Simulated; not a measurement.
# 1T-BiSeBr bilayer (AA) in a perpendicular field

What dipole does a perpendicular field induce in the 1T-BiSeBr bilayer (AA), and does the gap follow? A positive field points along +c.

Method: plane-wave DFT, PBE-D3(BJ), built-in PAW, in the first sound run; inputs show where later runs differ.

### 1. Set-up

The cell holds 6 atoms: 2 Br, 2 Bi and 2 Se. Its edges and angles: a = 4.220 Å, b = 4.220 Å, c = 49.360 Å, α = 90.0°, β = 90.0°, γ = 120.0°. Regions: layer 1: 1T-BiSeBr, 3 atoms (1 Br, 1 Bi and 1 Se); layer 2: 1T-BiSeBr, 3 atoms (1 Br, 1 Bi and 1 Se). Vacuum lies along c.

### 2. Relaxation

The starting cell is a guess, so the in-plane lattice and the atoms are relaxed first, with the slab cut off from its images along the normal.

input.yaml reads:

```yaml
crystal:
  lattice:
    - [4.22, 0.0, 0.0]
    - [-2.11, 3.654627204, 0.0]
    - [0.0, 0.0, 49.3602558457]
  atoms:
    - { symbol: Br, position: [0.6666666667, 0.3333333333, 0.407210207] }
    - { symbol: Bi, position: [0.0, 0.0, 0.4389425585] }
    - { symbol: Se, position: [0.3333333333, 0.6666666667, 0.4680917375] }
    - { symbol: Br, position: [0.6666666667, 0.3333333333, 0.5319082625] }
    - { symbol: Bi, position: [0.0, 0.0, 0.563640614] }
    - { symbol: Se, position: [0.3333333333, 0.6666666667, 0.592789793] }
  periodic: [true, true, false]
kpoints:
  mp_grid: { grid: [12, 12, 1] }
hamiltonian:
  xc: pbe
  dispersion: d3bj
scf:
  occupations: { method: fermi_dirac, width: 0.05 }
  convergence: { dr2_threshold: 1.0e-09 }
relax:
  f_tol: 0.004
  max_steps: 90
  cell: {}
output:
  write_potential: true
  write_density: true
  volumetric_format: npy
```

The run is started by

```bash
dft run input.yaml --threads 4 --pin off --max-ram 12288MiB --backend cpu --events-out ev --progress --plain --runs-dir out
```

Numbers of over 12 decimals in the logs are rounded to 6 here.

The log of the run:

```text
Warning: relax.cell: scf.convergence.dr2_threshold = 1e-9 eV is looser than the 1.63436345467e-10 eV advised for a relaxation that steers and ends on the stress (1e-10 eV for each atom of the cell: 6, times the square of relax.cell.stress_2d_tol = 0.05 N/m over 19.2 Å (the atoms' height at the walk's start and 5 Å past either face), 2.610e-2 GPa, over a crystal's default 0.05). What an SCF threshold leaves in a stress goes as its square root, and in the free energy as the threshold itself, and one threshold admits the most on a small cell: [figures from the program's tests cut] Set scf.convergence.dr2_threshold to 1.63436345467e-10 eV or tighter. [rest of the remark cut]
Engine: dft, x86_64-unknown-linux-gnu
Pseudopotentials: kind: paw
Pseudopotential: Br, paw, valence charge 7, recommended cutoff 420 eV (normal), Br.paw
Pseudopotential: Bi, paw, valence charge 15, recommended cutoff 420 eV (normal), Bi.paw
Pseudopotential: Se, paw, valence charge 16, recommended cutoff 420 eV (normal), Se.paw
Functional definition: PBE
  parameter kappa = 0.804
  parameter beta = 0.066725
  exchange = pbe_x(kappa = kappa, mu = beta*pi^2/3)
  correlation = pbe_c(beta = beta)
Crystal: 6 atoms, lattice volume = 761.260 Å³
Basis set: ecut = 420 eV, 14775 PW (Γ), exchange–correlation on 60×60×720 points (8 copies of the dense FFT grid, shifted against one another)
Bands: 46, of which v1, the nominal top of the filled ones, is band 38 counted from 1 (37 counted from 0)
Symmetry: 6 space group operations
Space group: P3m1 (ITA 156), of the structure as read, at distance tolerance 9.1e-5 Å
k-points: 19 of 144 (time reversal used)
Non-local potential: Br, projectors of the file, l = 0: 2, l = 1: 2, l = 2: 2
Non-local potential: Bi, projectors of the file, l = 0: 2, l = 1: 2, l = 2: 2, l = 3: 2
Non-local potential: Se, projectors of the file, l = 0: 2, l = 1: 2, l = 2: 3, l = 3: 1
PAW form: soft (Blöchl's): semilocal exchange-correlation on the pseudo side does not see the compensation charge
PAW one-centre angular grid: Br, 110 points (default); XC on 64 Gauss nodes
PAW one-centre angular grid: Bi, 590 points (default); XC on 64 Gauss nodes
PAW one-centre angular grid: Se, 590 points (default); XC on 64 Gauss nodes
Initial density: superposition of atomic densities (neutral atoms: chi_scale 0, normalization atom), corrected by the library's trained network
Initial wavefunctions: pseudopotential atomic-orbital guess
Functional: x = pbe(κ = 0.804, μ = 0.219515), c = pbe(β = 0.066725)
SCF iter   1: F=—  HF=-41302.123593 eV  |F-HF|=—  |Δ(HF+E_count)|=         —  Δρ=6.43e-4  dr2=1.51e-2  ethr=1.77e-3  ⟨swp⟩=19.7  Hψ=5920  notcnv=0  defer=1
preconditioner: auto → Resta (q_TF=auto, 1.858 Å⁻¹)  ε∞=1.7  [insulator: Δε(μ)=1.074 eV  Ē_g=9.696 eV  σ=0.050 eV  W_gap=1.00  n_scr=94 (ndim 8)  ℏωp=8.1 eV  f_vac=0.744  D(μ)=0.00/eV (n_scr^D=0)  ε∞_Penn≈1.7  vacuum switching on, ρ_ref=6.8e-3 e/Å³]
SCF iter   2: F=—  HF=-41302.126531 eV  |F-HF|=—  |Δ(HF+E_count)|=   2.94e-3  Δρ=7.15e-4  dr2=2.64e-2  ethr=1.99e-5  ⟨swp⟩=4.1  Hψ=2239  notcnv=0  defer=39
SCF iter   3: F=—  HF=-41302.124662 eV  |F-HF|=—  |Δ(HF+E_count)|=   1.87e-3  Δρ=3.11e-4  dr2=6.13e-3  ethr=1.99e-5  ⟨swp⟩=2.6  Hψ=1146  notcnv=0  defer=39
SCF iter   4: F=—  HF=-41302.124512 eV  |F-HF|=—  |Δ(HF+E_count)|=   1.50e-4  Δρ=1.37e-4  dr2=6.28e-4  ethr=8.06e-6  ⟨swp⟩=1.9  Hψ=964  notcnv=0  defer=39
SCF iter   5: F=—  HF=-41302.124631 eV  |F-HF|=—  |Δ(HF+E_count)|=   1.19e-4  Δρ=7.02e-5  dr2=2.88e-4  ethr=8.27e-7  ⟨swp⟩=2.9  Hψ=1179  notcnv=0  defer=39
SCF iter   6: F=—  HF=-41302.124624 eV  |F-HF|=—  |Δ(HF+E_count)|=   7.06e-6  Δρ=3.60e-5  dr2=3.98e-5  ethr=3.78e-7  ⟨swp⟩=2.7  Hψ=1074  notcnv=0  defer=39
SCF iter   7: F=—  HF=-41302.124621 eV  |F-HF|=—  |Δ(HF+E_count)|=   2.75e-6  Δρ=1.47e-5  dr2=4.22e-6  ethr=5.24e-8  ⟨swp⟩=2.2  Hψ=1121  notcnv=0  defer=39
SCF iter   8: F=—  HF=-41302.124332 eV  |F-HF|=—  |Δ(HF+E_count)|=   2.89e-4  Δρ=3.80e-6  dr2=1.02e-7  ethr=5.55e-9  ⟨swp⟩=2.6  Hψ=1294  notcnv=0  defer=39
SCF iter   9: F=—  HF=-41302.124332 eV  |F-HF|=—  |Δ(HF+E_count)|=   1.77e-7  Δρ=9.49e-7  dr2=7.10e-9  ethr=1.34e-10  ⟨swp⟩=3.1  Hψ=1894  notcnv=0  defer=39
SCF iter  10: F=—  HF=-41302.124332 eV  |F-HF|=—  |Δ(HF+E_count)|=   1.53e-8  Δρ=3.37e-7  dr2=1.89e-9  ethr=9.34e-12  ⟨swp⟩=3.0  Hψ=1865  notcnv=0  defer=39
SCF iter  11: F=-41302.124332 eV  HF=-41302.124332 eV  |F-HF|=3.49e-10  |Δ(HF+E_count)|=   1.86e-9  Δρ=9.77e-8  dr2=1.81e-10  ethr=1.32e-12  ⟨swp⟩=11.7  Hψ=6572  notcnv=0
SCF 1 converged in 11 iterations: F = -41302.124332 eV  dr2 = 1.81e-10
  greatest PAW one-centre occupation: 1.000 electrons in one spin orbital (limit 2), on the Se atom at site 2 (counted from 0), in its partial waves of l = 2
relax step   1: F+E_penalty+E_count = -41302.12433217 eV  Δ(F+E_penalty+E_count) = +0.000e0 eV  max|allowed force component| = 1.537e0 eV/Å  Δτ_max = 0.0000 Å  P = +4.008 N/m  Ω = 761.260 Å³  fix = [c, alpha, beta]  reactions: c +0.000 N/m  (11 SCF iters, accepted)
Crystal: 6 atoms, lattice volume = 766.053 Å³
Basis set: ecut = 420 eV, 14871 PW (Γ), exchange–correlation on 60×60×720 points (8 copies of the dense FFT grid, shifted against one another)
Initial density: handed on by an earlier stage of this run
Initial wavefunctions: those handed on with the density
iter 1 solved again at ethr=6.37e-4 eV; its pass at ethr=3.10e-3 eV (dr2=4.84e-1 eV) is discarded
SCF iter   1: F=—  HF=-41302.681587 eV  |F-HF|=—  |Δ(HF+E_count)|=         —  Δρ=2.74e-3  dr2=5.52e-1  ethr=6.37e-4  ⟨swp⟩=2.0  Hψ=5084  notcnv=0
eigensolver tolerance schedule calibrated: the retry pair's looser diagonalisation under-reported the residual by θ = 0.12 (0.18/decade); ethr = c·dr2/N_el runs at the constant in force after the calibration composes with the one it found (an armed cap, an earlier calibration), c = 3.1e-2
preconditioner: auto → Resta (q_TF=auto, 1.856 Å⁻¹)  ε∞=1.7  [insulator: Δε(μ)=1.022 eV  Ē_g=9.348 eV  σ=0.050 eV  W_gap=1.00  n_scr=94 (ndim 8)  ℏωp=8.0 eV  f_vac=0.738  D(μ)=0.00/eV (n_scr^D=0)  ε∞_Penn≈1.7  vacuum switching on, ρ_ref=6.3e-3 e/Å³]
SCF iter   2: F=—  HF=-41302.816182 eV  |F-HF|=—  |Δ(HF+E_count)|=   1.35e-1  Δρ=5.18e-3  dr2=2.22e0  ethr=2.26e-4  ⟨swp⟩=5.7  Hψ=2908  notcnv=0  defer=34  recentre
SCF iter   3: F=—  HF=-41302.620080 eV  |F-HF|=—  |Δ(HF+E_count)|=   1.96e-1  Δρ=1.34e-3  dr2=6.11e-2  ethr=2.26e-4  ⟨swp⟩=4.3  Hψ=1874  notcnv=0  defer=38
SCF iter   4: F=—  HF=-41302.612485 eV  |F-HF|=—  |Δ(HF+E_count)|=   7.59e-3  Δρ=4.31e-4  dr2=2.23e-3  ethr=2.50e-5  ⟨swp⟩=2.7  Hψ=1642  notcnv=0  defer=38
[...]
SCF iter  10: F=—  HF=-41302.663536 eV  |F-HF|=—  |Δ(HF+E_count)|=   1.30e-8  Δρ=7.81e-7  dr2=8.30e-9  ethr=4.55e-10  ⟨swp⟩=2.4  Hψ=1280  notcnv=0  defer=19
SCF iter  11: F=-41302.663536 eV  HF=-41302.663536 eV  |F-HF|=5.82e-11  |Δ(HF+E_count)|=   5.71e-9  Δρ=2.43e-7  dr2=7.21e-10  ethr=1.32e-12  ⟨swp⟩=10.5  Hψ=7741  notcnv=0
SCF 3 converged in 11 iterations: F = -41302.663536 eV  dr2 = 7.21e-10
relax step   3: F+E_penalty+E_count = -41302.66353608 eV  Δ(F+E_penalty+E_count) = -5.146e-2 eV  max|allowed force component| = 1.029e-1 eV/Å  Δτ_max = 0.1273 Å  P = -0.923 N/m  Ω = 742.618 Å³  energy of the carried Pulay correction = +6.051e-4 eV  fix = [c, alpha, beta]  reactions: c -0.000 N/m  (11 SCF iters, accepted)
[...]
relax step   4: F+E_penalty+E_count = -41302.67285643 eV  Δ(F+E_penalty+E_count) = -9.320e-3 eV  max|allowed force component| = 4.300e-2 eV/Å  Δτ_max = 0.0653 Å  P = -0.165 N/m  Ω = 729.050 Å³  energy of the carried Pulay correction = +1.055e-3 eV  fix = [c, alpha, beta]  reactions: c -0.000 N/m  (11 SCF iters, accepted)
[...]
relax step   5: F+E_penalty+E_count = -41302.67335152 eV  Δ(F+E_penalty+E_count) = -4.951e-4 eV  max|allowed force component| = 7.144e-3 eV/Å  Δτ_max = 0.0128 Å  P = -0.011 N/m  Ω = 727.700 Å³  energy of the carried Pulay correction = +1.100e-3 eV  fix = [c, alpha, beta]  reactions: c -0.000 N/m  (9 SCF iters, accepted)
[...]
relax step   6: F+E_penalty+E_count = -41302.67336290 eV  Δ(F+E_penalty+E_count) = -1.138e-5 eV  max|allowed force component| = 3.239e-4 eV/Å  Δτ_max = 0.0029 Å  P = +0.001 N/m  Ω = 727.797 Å³  energy of the carried Pulay correction = +1.097e-3 eV  fix = [c, alpha, beta]  reactions: c +0.000 N/m  (8 SCF iters, accepted)
Initial wavefunctions: pseudopotential atomic-orbital guess (no wavefunctions were taken with the density)
iter 1 solved again at ethr=7.97e-7 eV; its pass at ethr=3.10e-3 eV (dr2=6.05e-4 eV) is discarded
SCF iter   1: F=—  HF=-41302.672258 eV  |F-HF|=—  |Δ(HF+E_count)|=         —  Δρ=2.24e-5  dr2=6.60e-7  ethr=7.97e-7  ⟨swp⟩=6.2  Hψ=9042  notcnv=0
eigensolver tolerance schedule: the retry pair's looser diagonalisation over-reported the residual by 916.27 of it (diagonalisation noise at 0.31 of the residual, at the tolerance the schedule requests for it); recorded, not acted on — ethr = c·dr2/N_el stays at c = 1.0e-1
preconditioner: auto → Resta (q_TF=auto, 1.872 Å⁻¹)  ε∞=1.8  [insulator: Δε(μ)=1.296 eV  Ē_g=9.298 eV  σ=0.050 eV  W_gap=1.00  n_scr=94 (ndim 8)  ℏωp=8.3 eV  f_vac=0.730  D(μ)=0.00/eV (n_scr^D=0)  ε∞_Penn≈1.8  vacuum switching on, ρ_ref=6.3e-3 e/Å³]
SCF iter   2: F=—  HF=-41302.672291 eV  |F-HF|=—  |Δ(HF+E_count)|=   3.35e-5  Δρ=1.13e-5  dr2=1.97e-7  ethr=8.69e-10  ⟨swp⟩=5.0  Hψ=2748  notcnv=0
SCF iter   3: F=—  HF=-41302.672292 eV  |F-HF|=—  |Δ(HF+E_count)|=   3.38e-7  Δρ=3.97e-6  dr2=1.07e-6  ethr=2.59e-10  ⟨swp⟩=2.7  Hψ=1498  notcnv=0  recentre
SCF iter   4: F=—  HF=-41302.672292 eV  |F-HF|=—  |Δ(HF+E_count)|=   8.83e-8  Δρ=2.22e-6  dr2=4.05e-8  ethr=2.59e-10  ⟨swp⟩=2.9  Hψ=1242  notcnv=0
SCF iter   5: F=—  HF=-41302.672292 eV  |F-HF|=—  |Δ(HF+E_count)|=   6.45e-9  Δρ=6.87e-7  dr2=1.88e-9  ethr=5.34e-11  ⟨swp⟩=2.1  Hψ=1247  notcnv=0
SCF iter   6: F=—  HF=-41302.672292 eV  |F-HF|=—  |Δ(HF+E_count)|=   1.35e-9  Δρ=2.46e-7  dr2=2.95e-9  ethr=1.32e-12  ⟨swp⟩=17.2  Hψ=7349  notcnv=0
SCF iter   7: F=-41302.672292 eV  HF=-41302.672292 eV  |F-HF|=3.64e-10  |Δ(HF+E_count)|=  1.38e-10  Δρ=9.20e-8  dr2=1.55e-10  ethr=1.32e-12  ⟨swp⟩=8.2  Hψ=5270  notcnv=0
SCF 7 converged in 7 iterations: F = -41302.672292 eV  dr2 = 1.55e-10
relax step   7: F+E_penalty+E_count = -41302.67229164 eV  Δ(F+E_penalty+E_count) = +1.071e-3 eV  max|allowed force component| = 4.829e-4 eV/Å  Δτ_max = 0.0000 Å  P = +0.001 N/m  Ω = 727.797 Å³  fix = [c, alpha, beta]  reactions: c +0.000 N/m  stress off target by 7.34e-4 N/m on what of the cell is left free  SCF on the basis re-selected at this cell (its energy is not comparable with the rows above)  (7 SCF iters)
basis re-selected at this cell: Δ(F+E_penalty+E_count) = +1.071e-3 eV, ΔP = -0.000 N/m vs the last step (what re-selecting the basis moved, of the pressure what is left beyond the Pulay correction that the steps carried, after the strain that the cell walked since its last selection, with what the two solves' SCF thresholds leave and, on support functions, any second-order correction that the steps lacked; it is no m [...]
WARN: The output density's exchange-correlation potential varies sharply where the density is thin. Do not read a vacuum level from v_tot or v_xc, or from such a field of the output density. On a cell that repeats whose density bears no net charge and no dipole along the vacuum's axis use v_es (v_loc + v_h of the components); under efield.dipole_correction with no amplitude use v_es + v_field, which holds any externa [...]
SCF converged after 7 iterations
Free energy (F): -41302.672292 eV
Harris-Foulkes:  -41302.672292 eV  (|F-HF|=3.64e-10)
Internal energy: -41302.672291 eV  (E = F + TS)
E sigma→0 (E₀):  -41302.672292 eV
Entropy (-TS):   -0.000000 eV (-0.000 meV/atom)
Fermi energy:    -5.392949 eV
--- Per-component energies (eV) ---
  E_band       = -2045.316867
  E_kinetic    = 1103.487343
  E_local      = -305713.826839  (includes V_loc(G=0)·N_el)
  E_nonlocal   = 73.445958
  E_hartree    = 151669.916537
  E_xc         = -1040.190717
  E_vxc        = -691.579686  (∫ρ·V_xc dr)
  E_paw        = -29641.015951  (= ΣΔE_a)
  E_vpaw       = -156.677871  (= ΣTr[D̂ρ^β])
  E_aug_tail   = -0.001991  (compensation charges beyond the density's cutoff)
  E_ewald      = 142247.178970
  E_disp       = -1.665602  (pairwise vdW)
  E_smearing   = -0.000000  (= −TS)
  E_closure    = 0.000000  (closes the sum)
  Σ components = -41302.672292   (vs F -41302.672292, Δ=0.00e0)
--- Forces (eV/Å), atoms counted from 1 ---
  atom   1  Br     0.00000000     0.00000000    -0.00031311
  atom   2  Bi    -0.00000000     0.00000000    -0.00002227
  atom   3  Se     0.00000000    -0.00000000    -0.00010727
  atom   4  Br    -0.00000000     0.00000000    -0.00012849
  atom   5  Bi     0.00000000     0.00000000     0.00008903
  atom   6  Se    -0.00000000    -0.00000000     0.00048301
  max |Σ_I F_I| component: 8.92e-7 eV/Å
--- 2D stress c σ (N/m, compression-positive) ---
        0.000734       0.000000       0.000000
       -0.000000       0.000734       0.000000
        0.000000       0.000000       0.000000
  P = ½ c Tr σ = 0.0007 N/m
--- Band table (eV; the first three rows and the last of 19) ---
  k-point 0: bands = [... 34 lower, -6.9679, -6.8548, -6.8548, -6.2665, -4.8110, -4.4585, -3.6118, -3.6118, ... 4 higher]
  k-point 1: bands = [... 34 lower, -7.1097, -6.8734, -6.6581, -6.1338, -4.5573, -4.1741, -3.6288, -3.5064, ... 4 higher]
  k-point 2: bands = [... 34 lower, -7.1952, -6.9286, -6.5746, -6.1509, -4.2403, -3.7835, -3.3987, -3.2592, ... 4 higher]
  k-point 18: bands = [... 34 lower, -7.4743, -7.2478, -7.0667, -6.5131, -3.3276, -2.8755, -2.5991, -2.2728, ... 4 higher]
  the weakly bound empty levels are not read free of the cell's end (no_gap_told)
--- Relaxed structure (6 steps of the walk, 6 accepted, 1 SCFs on fresh bases) ---
  F+E_penalty+E_count = -41302.67229164 eV   max|allowed force component| = 4.829e-4 eV/Å   (the final SCF, on the basis selected at the relaxed cell)
  cell:  # Å, volume = 727.7968 Å³
    - [4.126207, 0.0, 0]
    - [-2.063104, 3.573400, 0]
    - [0, 0, 49.3602558457]
  atoms:
    - { symbol: Br, position: [0.666667, 0.333333, 0.399379] }
    - { symbol: Bi, position: [-9.954239642632518e-19, -2.8440684693235183e-19, 0.438374] }
    - { symbol: Se, position: [0.333333, 0.666667, 0.470148] }
    - { symbol: Br, position: [0.666667, 0.333333, 0.528368] }
    - { symbol: Bi, position: [6.3394682786533214e-18, 1.8112766510437977e-18, 0.567264] }
    - { symbol: Se, position: [0.333333, 0.666667, 0.599050] }
```

It took 1.8 min on 4 threads of Intel Xeon Platinum 8488C (Sapphire Rapids), shared host; peak memory 1.5 GiB.

The steps of the relaxation:

```csv
step,energy less that of the first step (eV),largest force component (eV/Å),volume (Å³)
1,0.0000,1.5374,761.26
2,-0.4877,0.2117,766.05
3,-0.5392,0.1029,742.62
4,-0.5485,0.0430,729.05
5,-0.5490,0.0071,727.70
6,-0.5490,0.0003,727.80
7*,-0.5480,0.0005,727.80
```

Relaxation steps marked * repeat the geometry before them on a plane-wave basis chosen anew for their cell, so energy and pressure can jump there.

The run keeps the 6 symmetry operations that it works with, so distortions that break them were not tested.

| cell as run | before | after | change |
| --- | --- | --- | --- |
| a (Å) | 4.220 | 4.126 | -2.2 % |
| b (Å) | 4.220 | 4.126 | -2.2 % |

The atoms that moved most (Å, along periodic axes as changes of fractional coordinates times the final cell, across vacuum about the mean position):

```
atom     dx     dy      dz  length
 Br1  0.000  0.000  -0.387   0.387
 Se6  0.000  0.000   0.309   0.309
 Bi5  0.000  0.000   0.179   0.179
 Br4  0.000  0.000  -0.175   0.175
 Se3  0.000  0.000   0.101   0.101
 Bi2  0.000  0.000  -0.028   0.028
```

Final coordinates:

```cif
data_structure
_symmetry_space_group_name_H-M 'P 1'
_symmetry_Int_Tables_number 1
_cell_length_a 4.1262
_cell_length_b 4.1262
_cell_length_c 49.3603
_cell_angle_alpha 90.000
_cell_angle_beta 90.000
_cell_angle_gamma 120.000
_cell_volume 727.80
loop_
_atom_site_label
_atom_site_type_symbol
_atom_site_fract_x
_atom_site_fract_y
_atom_site_fract_z
_atom_site_occupancy
Br1 Br 0.66667 0.33333 0.39938 1
Bi2 Bi 0.00000 0.00000 0.43837 1
Se3 Se 0.33333 0.66667 0.47015 1
Br4 Br 0.66667 0.33333 0.52837 1
Bi5 Bi 0.00000 0.00000 0.56726 1
Se6 Se 0.33333 0.66667 0.59905 1
```

The lattice constant a goes from 4.220 to 4.126 Å.

[end of part 1 of 4]

[Logs are printed without paths, hosts, clocks, repeated set-up lines and the standing remarks that a program may print on its own settings, such as how far it seeks lower states.]

[Hosts, paths, dates, database ids (printed as entryN), source tags and the programs' standing remarks are cut or masked in the printed files.]

[Maps of the electrostatic potential energy from the program leave out the sawtooth potential of an applied field or a dipole correction, so their vacuum need not be flat; planar profiles and work functions include it.]
